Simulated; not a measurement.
# Honeycomb InP monolayer in a perpendicular field, part 2 of 2

Aim: how the honeycomb InP monolayer screens a field along its normal, and what the field does to its bands. A positive field points along +c.

Plane-wave DFT, PBE-D3(BJ), built-in PAW (set soft_1); PAW set soft_1.

So far. Step 2 (Relaxing the slab): The lattice constant a goes from 4.250 to 4.203 Å.

### 3. Atoms held, field 0

A sawtooth potential applies the field, turning back in the middle of the vacuum. With the dipole correction the typed value is the field outside the slab. The induced dipole is small, so the SCF threshold is tight.

The cell differs from the one that the last finished run ended in (c 32.000 → 18.503 Å).

The input, input.yaml:

```yaml
crystal:
  lattice:
    - [4.2033293511, 0.0, 0.0]
    - [-2.1016646755, 3.6401899985, 0.0]
    - [0.0, 0.0, 18.5034206202]
  atoms:
    - { symbol: P, position: [0.6666666667, 0.3333333333, 0.4863965525] }
    - { symbol: In, position: [0.3333333333, 0.6666666667, 0.5136034475] }
kpoints:
  mp_grid: { grid: [12, 12, 1] }
  band_path:
    path: [[0, 0, 0], [0.5, 0, 0], [0.33333333, 0.33333333, 0], [0, 0, 0]]
    npoints: 16
hamiltonian:
  xc: pbe
  dispersion: d3bj
  pseudopotentials: { kind: paw, paw: { folder: soft_1 } }
scf:
  occupations: { method: fermi_dirac, width: 0.02585 }
  convergence: { dr2_threshold: 1.0e-10 }
efield:
  axis: 3
  dipole_correction: true
  ramp_position: 0.97
  ramp_width: 0.06
  amplitude: 0
output:
  dos: { projected: true, e_range: [-6, 5] }
  write_potential: true
  write_density: true
  volumetric_format: npy
  elf: true
```

Run with:

```
$ dft run input.yaml --threads 2 --pin off --max-ram 3072MiB --backend cpu --events-out ev --progress --plain --runs-dir out
```

Numbers of over 12 decimals in the logs are rounded to 6 here.

Log:

```text
[...]
Crystal: 2 atoms, lattice volume = 283.119 Å³
Basis set: ecut = 420 eV, 5455 PW (Γ)
Bands: 13, of which v1, the nominal top of the filled ones, is band 9 counted from 1 (8 counted from 0)
Symmetry: 6 space group operations
[...]
k-points: 19 of 144 (time reversal used)
[...]
SCF iter   1: F=—  HF=-6354.126086 eV  |F-HF|=—  |Δ(HF+E_count)|=         —  Δρ=1.86e-2  dr2=2.48e0  ethr=3.10e-3  p=-0.000 e·Å  D=-1.90e-8 V/Å  ΔV_dip=0.00 eV  dr2_dipole=8.49e-2  V_vac-E_F(+/−)=6.11/6.11 eV  ⟨swp⟩=9.0  Hψ=2083  notcnv=0
efield: sawtooth ramp at fractional position 0.9700 (set: `efield.ramp_position`, or a place that a band, a saddle search or an elastic batch's reference lends), width 0.0600; the density the first Hamiltonian is built on has a dipole p = -0.000 e·Å; the dipole correction subtracts the counter field D = -1.90e-8 V/Å, which shifts the + side's vacuum level by +0.00 eV against the − side's; the planar-averaged density in the ramp window peaks in size at 5.1e-7 e/Å³
[...]
SCF iter   2: F=—  HF=-6353.876663 eV  |F-HF|=—  |Δ(HF+E_count)|=   2.49e-1  Δρ=1.31e-2  dr2=2.02e0  ethr=3.10e-3  p=0.258 e·Å  D=1.65e-1 V/Å  ΔV_dip=-3.05 eV  dr2_dipole=3.07e-1  V_vac-E_F(+/−)=2.93/5.98 eV  ⟨swp⟩=4.3  Hψ=795  notcnv=0
[...]
SCF iter  11: F=-6353.464139 eV  HF=-6353.464139 eV  |F-HF|=9.09e-13  |Δ(HF+E_count)|=  1.27e-11  Δρ=4.92e-8  dr2=8.06e-12  ethr=1.00e-12  p=0.087 e·Å  D=5.54e-2 V/Å  ΔV_dip=-1.02 eV  dr2_dipole=1.13e-13  V_vac-E_F(+/−)=4.06/5.09 eV  ⟨swp⟩=5.1  Hψ=914  notcnv=0
SCF 1 converged in 11 iterations: F = -6353.464139 eV  dr2 = 8.06e-12
[...]
NSCF: frozen V_eff on 49 k-points
efield: sawtooth ramp at fractional position 0.9700 (kept from the solve that this one continues, or follows in the run), width 0.0600; the density the first Hamiltonian is built on has a dipole p = 0.087 e·Å; the dipole correction subtracts the counter field D = 5.54e-2 V/Å, which shifts the + side's vacuum level by -1.02 eV against the − side's; the planar-averaged density in the ramp window peaks in size at 5.6e-7 e/Å³
WARN: The output density's exchange-correlation potential varies sharply where the density is thin. Do not read a vacuum level from v_tot or v_xc, or from such a field of the output density. On a cell that repeats whose density bears no net charge and no dipole along the vacuum's axis use v_es (v_loc + v_h of the components); under efield.dipole_correction with no amplitude use v_es + v_field, which holds any externa [...]
SCF converged after 11 iterations
Free energy (F): -6353.464139 eV
[...]
Internal energy: -6353.464139 eV  (E = F + TS)
E sigma→0 (E₀):  -6353.464139 eV
Fermi energy:    -2.477459 eV
Dipole field:    D = 0.055395 V/Å  (p = 0.086671 e·Å, saw-weighted, corrected)
Work function:   Φ+ = 4.0637 eV   Φ− = 5.0887 eV
Levels:          The Fermi level and band energies are counted from a zero that moves with the ramp; work functions are not
[...]
--- Band table (eV; the first three rows and the last of 19) ---
  k-point 0: bands = [... 5 lower, -13.1423, -5.0279, -3.2326, -3.2326, -1.9193, 0.4764, 1.9080, 1.9329]
  k-point 1: bands = [... 5 lower, -13.0830, -5.0412, -3.8345, -3.3515, -1.3659, 0.5531, 1.8008, 1.9819]
  k-point 2: bands = [... 5 lower, -12.9089, -5.4267, -4.3538, -3.6420, -0.7534, 0.6560, 1.7773, 2.1850]
  k-point 18: bands = [... 5 lower, -11.6002, -8.1995, -5.9188, -3.0573, -0.9097, 2.3572, 2.4337, 3.7368]
```

It took 9.6 s on 2 threads of Intel Xeon Platinum 8375C at 2.90GHz (Ice Lake), shared host; peak memory 0.51 GiB; 19 s of CPU time.

The column dr2 measures how far the density is from self-consistency, as an energy; F and HF (Harris–Foulkes) agree once it is small.

Numbers from this step:

- gap on the k-mesh: 1.138 eV
- dipole along the normal: 0.08667 e·Å
- gap along the path: 1.138 eV
- smallest direct gap along the path: 1.313 eV
- step between the vacuum levels: -1.025 eV
- ionisation energy, upper face: 4.644 eV
- electron affinity, upper face: 3.506 eV
- ionisation energy, lower face: 5.669 eV
- gap, the smaller of path and mesh: 1.138 eV

Running mean over a fixed 2.5 Å (it still follows the layers) of the planar mean; the ramp of the sawtooth is left out. Electron's electrostatic potential energy less the Fermi level against z:

z (Å), electron's electrostatic potential energy less the Fermi level (eV) and a bar from the least value:
```
     2.81       5.09 ##############################
     3.11       5.09 ##############################
     3.55       5.09 ##############################
     3.85       5.09 ##############################
     4.14       5.09 ##############################
     4.59       5.09 ##############################
     4.88       5.09 ##############################
     5.18       5.08 ##############################
     5.63       5.07 ##############################
     5.92       5.05 ##############################
     6.37       4.97 ##############################
     6.66       4.82 #############################
     6.96       4.49 ############################
     7.40       3.16 ########################
     7.70       1.55 ####################
     7.99      -0.39 ##############
     8.44      -3.10 #######
     8.73      -4.37 ###
     9.03      -5.16 #
     9.47      -5.39 
     9.77      -4.89 #
    10.07      -3.73 #####
    10.51      -1.12 ############
    10.81       0.66 #################
    11.10       2.07 #####################
    11.55       3.37 #########################
    11.84       3.75 ##########################
    12.14       3.91 ###########################
    12.58       4.02 ###########################
    12.88       4.04 ###########################
    13.32       4.06 ###########################
    13.62       4.06 ###########################
    13.91       4.06 ###########################
    14.36       4.06 ###########################
    14.65       4.06 ###########################
    14.95       4.06 ###########################
    15.39       4.06 ###########################
    15.69       4.06 ###########################
```

The density of states has structure finer than the step of the table below, so its rows give means over 0.25 eV, whole bins alone (the curve runs from -6 to 2.55 eV). Peaks (eV: height): -5.670: 7.76, -1.810: 8.55, -1.510: 9.79, -0.930: 3.34, 1.610: 6.24.

Density of states against energy, zero at the Fermi level of the run, which the smearing sets inside the gap; means over each step:

| energy (eV) | density of states (states/eV a cell) |
| --- | --- |
| -5.75 | 1.42 |
| -5.50 | 1.56 |
| -5.25 | 0.851 |
| -5.00 | 0.662 |
| -4.75 | 0.520 |
| -4.50 | 0.468 |
| -4.25 | 0.391 |
| -4.00 | 0.350 |
| -3.75 | 0.325 |
| -3.50 | 0.340 |
| -3.25 | 0.845 |
| -3.00 | 0.907 |
| -2.75 | 1.15 |
| -2.50 | 0.995 |
| -2.25 | 1.25 |
| -2.00 | 1.56 |
| -1.75 | 2.24 |
| -1.50 | 2.58 |
| -1.25 | 1.90 |
| -1.00 | 2.48 |
| -0.75 | 1.59 |
| -0.50 | 0.0879 |
| -0.25 | 0 |
| 0.00 | 0 |
| 0.25 | 0 |
| 0.50 | 0.00252 |
| 0.75 | 0.0523 |
| 1.00 | 0.121 |
| 1.25 | 0.187 |
| 1.50 | 1.76 |
| 1.75 | 2.99 |
| 2.00 | 2.55 |
| 2.25 | 0.563 |

Projected DOS per atom over height of the atomic layer and energy from the Fermi level. Layers: P In from below.

Values in states/eV, 22 rows by 2 columns, each cell a mean:
```
0.17 0.41
1.07 1.29
0.70 1.49
0.09 0.08
0.03 0.03
0.00 0.00
0.00 0.00
0.01 0.00
1.43 0.22
1.61 0.47
1.26 0.49
1.44 0.64
0.78 0.35
0.74 0.44
0.55 0.34
0.26 0.18
0.19 0.14
0.22 0.17
0.27 0.22
0.36 0.33
0.63 0.66
0.42 0.48
```
Columns: height of the atomic layer (Å) from 9 to 9.50; rows upwards: energy from the Fermi level (eV) from -5.96 to 2.5.

Electronic bands along the path, in eV, zero at the Fermi level of the run, which the smearing sets inside the gap:

```
  point  band 7  band 8  band 9  band 10  band 11  band 12  band 13
      Γ   -2.55   -0.76   -0.76     0.56     2.95     4.39     4.41
halfway   -3.87   -1.74   -1.50     1.91     2.98     4.52     5.03
      M   -5.73   -2.06   -0.93     1.44     2.24     5.53     6.23
halfway   -5.70   -2.86   -0.76     1.60     3.37     5.40     6.16
      K   -5.72   -3.44   -0.58     1.57     4.83     4.91     6.21
halfway   -4.21   -2.03   -1.56     2.24     3.57     4.14     4.90
      Γ   -2.55   -0.76   -0.76     0.56     2.95     4.39     4.41
```

The electronic bands as a text plot (rows in eV, shown from -5.7 to 4.4 only):

```
    4.2 |++++++++                    ++        ++  ++++++++++++++
    3.8 |                           +            +++++
    3.3 |                          +                  ++++++
    2.9 |+++++++++++++            +                         +++++
    2.5 |             ++++++   +++
    2.1 |        ++++       +++                 ++++++++++
    1.7 |    ++++    ++++++++ ++++++++++++++++++          ++
    1.2 |   +                +                              +
    0.8 | ++                                                 +++
    0.4 |+                                                      +
    0.0 |
   -0.5 |                             *******
   -0.9 |******           ************       ****           *****
   -1.3 |  **  ***** *****                       ***     *** **
   -1.7 |    ************                           *********
   -2.1 |                ********                  ***
   -2.6 |******                  **             ***       *******
   -3.0 |      **                  **        ***         *
   -3.4 |        **                  ********          **
   -3.8 |          *                                  *
   -4.3 |           *                               **
   -4.7 |            *                           ***
   -5.1 |             ***                       *
   -5.5 |                ***********************
         Γ                   M           K                      Γ
```

ELF in the ca plane at fractional y = 0.333, with atoms of P within 0.2 Å of it. It is the smooth field of the valence electrons, not physical close to the nuclei.

Ten even steps from '0' (0.00) to '9' (0.91), each cell a mean:
```
00000000000000002467888754210000000000000000
00000000000000024789867875321000000000000000
00000000000000125899502776421000000000000000
00000000000000025799724876421000000000000000
00000000000000013689988875310000000000000000
00000000000000001245666543210000000000000000
00000000000000000011233332100000000000000000
00000000000000000001122222100000000000000000
00000000000000000123443332210000000000000000
```
Columns run along c (18.5 Å), rows up along a (4.2 Å). Atoms in or near the plane, at fractional coordinates: P at (0.49, 0.67).

Electrostatic potential energy in the ca plane at fractional y = 0.333, with atoms of P within 0.2 Å of it. With pseudopotentials it is smooth inside the atoms' cores, unlike the true potential.

Values in eV, 5 rows by 16 columns, each cell a mean:
```
  2   2   2   2   2   2   2  -8  -6   2   2   2   2   2   2   2
  2   2   2   2   2   2   1 -15 -11   2   2   2   2   2   2   2
  2   2   2   2   2   2   2  -9  -7   2   2   2   2   2   2   2
  2   2   2   2   2   2   2  -1  -3   1   2   2   2   2   2   2
  2   2   2   2   2   2   2  -1  -4   0   2   2   2   2   2   2
```
Columns run along c (18.5 Å; values clipped at the 3rd and 97th percentile), rows up along a (4.2 Å). Atoms in or near the plane, at fractional coordinates: P at (0.49, 0.67).

Valence density in the ca plane at fractional y = 0.333, with atoms of P within 0.2 Å of it. It is the smooth field of the valence electrons, not physical close to the nuclei.

Values in e/Å³, 5 rows by 16 columns, each cell a mean:
```
0.00 0.00 0.00 0.00 0.00 0.00 0.05 0.41 0.35 0.04 0.00 0.00 0.00 0.00 0.00 0.00
0.00 0.00 0.00 0.00 0.00 0.00 0.11 0.47 0.43 0.05 0.00 0.00 0.00 0.00 0.00 0.00
0.00 0.00 0.00 0.00 0.00 0.00 0.06 0.45 0.38 0.04 0.00 0.00 0.00 0.00 0.00 0.00
0.00 0.00 0.00 0.00 0.00 0.00 0.02 0.13 0.19 0.04 0.00 0.00 0.00 0.00 0.00 0.00
0.00 0.00 0.00 0.00 0.00 0.00 0.01 0.12 0.18 0.03 0.00 0.00 0.00 0.00 0.00 0.00
```
Columns run along c (18.5 Å), rows up along a (4.2 Å). Atoms in or near the plane, at fractional coordinates: P at (0.49, 0.67).

The gap is 1.14 eV, with the valence edge 4.64 eV and the conduction edge 3.51 eV under the upper vacuum level.

### 4. Single point, field 0.1 V/Å

input.yaml, as its differences from that of step 3:

```diff
@@ -23,7 +23,6 @@
   dipole_correction: true
-  ramp_position: 0.97
-  ramp_width: 0.06
-  amplitude: 0
+  ramp_position: 0.9189
+  ramp_width: 0.1621
+  amplitude: 0.1
 output:
-  dos: { projected: true, e_range: [-6, 5] }
   write_potential: true
@@ -31,2 +30 @@
   volumetric_format: npy
-  elf: true
```

Log:

```text
[...]
Crystal: 2 atoms, lattice volume = 283.119 Å³
Basis set: ecut = 420 eV, 5455 PW (Γ)
Bands: 13, of which v1, the nominal top of the filled ones, is band 9 counted from 1 (8 counted from 0)
Symmetry: 6 space group operations
[...]
k-points: 19 of 144 (time reversal used)
[...]
--- Band table (eV; the first three rows and the last of 19) ---
  k-point 0: bands = [... 5 lower, -13.1363, -5.0158, -3.2268, -3.2268, -1.9182, 0.5756, 1.9386, 1.9386]
  k-point 1: bands = [... 5 lower, -13.0770, -5.0288, -3.8307, -3.3457, -1.3617, 0.6486, 1.8004, 2.0357]
  k-point 2: bands = [... 5 lower, -12.9028, -5.4168, -4.3485, -3.6362, -0.7437, 0.7258, 1.8085, 2.2244]
  k-point 18: bands = [... 5 lower, -11.5935, -8.1937, -5.9130, -3.0537, -0.8898, 2.3859, 2.4298, 3.8076]
[key lines of the parts left out:]
SCF converged after 11 iterations
Free energy (F): -6353.474169 eV
Fermi energy:    -2.475049 eV
Dipole field:    D = 0.072803 V/Å  (p = 0.113910 e·Å, saw-weighted, corrected)
```

Elapsed: 8.1 s, on 2 threads; peak memory 0.47 GiB; 16 s of CPU time.

The dipole is 0.114 e·Å, 0.0272 e·Å from its value without field, and the gap 1.135 eV.

### 5. Atoms held, field -0.1 V/Å

input.yaml, as its differences from that of step 4:

```diff
@@ -25,3 +25,3 @@
   ramp_width: 0.1621
-  amplitude: 0.1
+  amplitude: -0.1
 output:
```

Log:

```text
[...]
Crystal: 2 atoms, lattice volume = 283.119 Å³
Basis set: ecut = 420 eV, 5455 PW (Γ)
Bands: 13, of which v1, the nominal top of the filled ones, is band 9 counted from 1 (8 counted from 0)
Symmetry: 6 space group operations
[...]
k-points: 19 of 144 (time reversal used)
[...]
--- Band table (eV; the first three rows and the last of 19) ---
  k-point 0: bands = [... 5 lower, -13.1500, -5.0418, -3.2399, -3.2399, -1.9223, 0.3569, 1.6111, 1.9256]
  k-point 1: bands = [... 5 lower, -13.0907, -5.0553, -3.8400, -3.3589, -1.3722, 0.4381, 1.6632, 1.8175]
  k-point 2: bands = [... 5 lower, -12.9167, -5.4383, -4.3608, -3.6494, -0.7659, 0.5714, 1.6653, 1.9972]
  k-point 18: bands = [... 5 lower, -11.6086, -8.2069, -5.9262, -3.0627, -0.9315, 2.3238, 2.4357, 3.6511]
[key lines of the parts left out:]
SCF converged after 11 iterations
Free energy (F): -6353.456837 eV
Fermi energy:    -2.481658 eV
Dipole field:    D = 0.037946 V/Å  (p = 0.059370 e·Å, saw-weighted, corrected)
```

The job ended after 8.6 s (2 threads; peak memory 0.47 GiB).

The dipole is 0.0594 e·Å, -0.0273 e·Å from its value without field, and the gap 1.140 eV.

### 6. Response, atoms held

This step: plane-wave DFT, PBE-D3(BJ), built-in PAW (set soft_1); response to a field along the normal, atoms held; PAW set soft_1.

The dipoles give the slope, and the difference of two potentials shows where the field is screened.

Numbers from this step:

```
equivalent conductor thickness p/(ε₀AE) : 3.225 Å
distance between the outer atoms        : 0.5034 Å
```

The dipole of the cell by applied field:

```csv
applied field (V/Å),dipole of the cell (e·Å)
-0.1000,0.0594
0.0000,0.0867
0.1000,0.114
```

Local field over the applied field, running mean. From the potentials at -0.1 and 0.1 V/Å; running mean over 2.5 Å. The local field over applied field by z:

z (Å), local field over applied field and a bar:
```
     4.14      0.999 ##############################
     4.44      0.998 ##############################
     4.74      0.996 ##############################
     5.03      0.993 ##############################
     5.18      0.991 ##############################
     5.48      0.983 #############################
     5.77      0.969 #############################
     6.07      0.946 ############################
     6.37      0.908 ###########################
     6.66      0.851 #########################
     6.96      0.772 ######################
     7.25      0.673 ###################
     7.40      0.620 #################
     7.70      0.513 ##############
     7.99      0.410 ##########
     8.29      0.311 #######
     8.59      0.220 ####
     8.88      0.145 ##
     9.18      0.103 
     9.33      0.098 
     9.62      0.121 #
     9.92      0.180 ###
    10.21      0.261 #####
    10.51      0.352 ########
    10.81      0.453 ############
    11.10      0.562 ###############
    11.25      0.617 #################
    11.55      0.721 #####################
    11.84      0.810 ########################
    12.14      0.877 ##########################
    12.43      0.924 ###########################
    12.73      0.954 #############################
    13.03      0.973 #############################
    13.32      0.984 ##############################
    13.47      0.988 ##############################
    13.77      0.993 ##############################
    14.06      0.996 ##############################
    14.36      0.998 ##############################
```

Electrons, planar mean, per unit field. Table of induced electron density by z:

z (Å), induced electron density (e/Å³ per V/Å) and a bar from the least value:
```
      4.5    0.00001 ###############
      5.0    0.00003 ###############
      5.5    0.00008 ###############
      6.0    0.00023 ################
      6.5    0.00061 #################
      7.0    0.00144 #####################
      7.5    0.00283 ##########################
      8.0    0.00369 ##############################
      8.5    0.00165 ######################
      9.0   -0.00026 ##############
      9.5    0.00064 #################
     10.0   -0.00119 ##########
     10.5   -0.00353 
     11.0   -0.00309 ##
     11.5   -0.00176 #######
     12.0   -0.00082 ###########
     12.5   -0.00035 #############
     13.0   -0.00014 ##############
     13.5   -0.00005 ##############
     14.0   -0.00002 ###############
```

The smaller of the gaps on the path and on the k-mesh, counted as 0 under 0.03 eV. The gap by applied field:

| applied field (V/Å) | gap (eV) |
| --- | --- |
| -0.1000 | 1.14 |
| 0.0000 | 1.14 |
| 0.1000 | 1.14 |

By hand: between -0.1 and 0.1 V/Å the dipole changes by 0.05454 e·Å, a slope of 0.2727 e·Å²/V. A perfect conductor of thickness t has p = ε₀AEt, so t = 180.95 × 0.2727 / 15.301 = 3.22 Å (e/ε₀ = 180.95 V·Å, A in Å²).

The induced dipole is that of a conductor 3.22 Å thick.

### 7. Summary of results

```json
{"gap without field": "1.14 eV", "ionisation energy, upper face": "4.64 eV", "electron affinity, upper face": "3.51 eV", "step between the vacuum levels": "-1.02 eV", "equivalent conductor thickness, atoms held": "3.22 Å"}
```

What this shows: The induced dipole equals that of a perfect conductor 3.22 Å thick, while the outer atoms lie 0.50 Å apart; an out-of-plane ε follows only once a thickness t is chosen, by 1 − 1/ε = 3.22 Å / t. The two faces differ: the vacuum level above lies 1.02 eV lower than the one below. The gap stays within 0.01 eV of 1.14 eV over the fields run, up to 0.1 V/Å in size. Semilocal functionals give gaps that are too small, and excitons are not included. Spin-orbit coupling is left out, which matters for the bands of elements this heavy.

[Logs are printed without paths, hosts, clocks, repeated set-up lines and the standing remarks that a program may print on its own settings, such as how far it seeks lower states.]

[Hosts, paths, dates, database ids (printed as entryN), source tags and the programs' standing remarks are cut or masked in the printed files.]

[Maps of the electrostatic potential energy from the program leave out the sawtooth potential of an applied field or a dipole correction, so their vacuum need not be flat; planar profiles and work functions include it.]

[The density of states shown here was stored with 400 of the rows of the run's finer table, so its peaks can read low, often by over a quarter, or be missed, and its means over a window can be off by a tenth or more.]
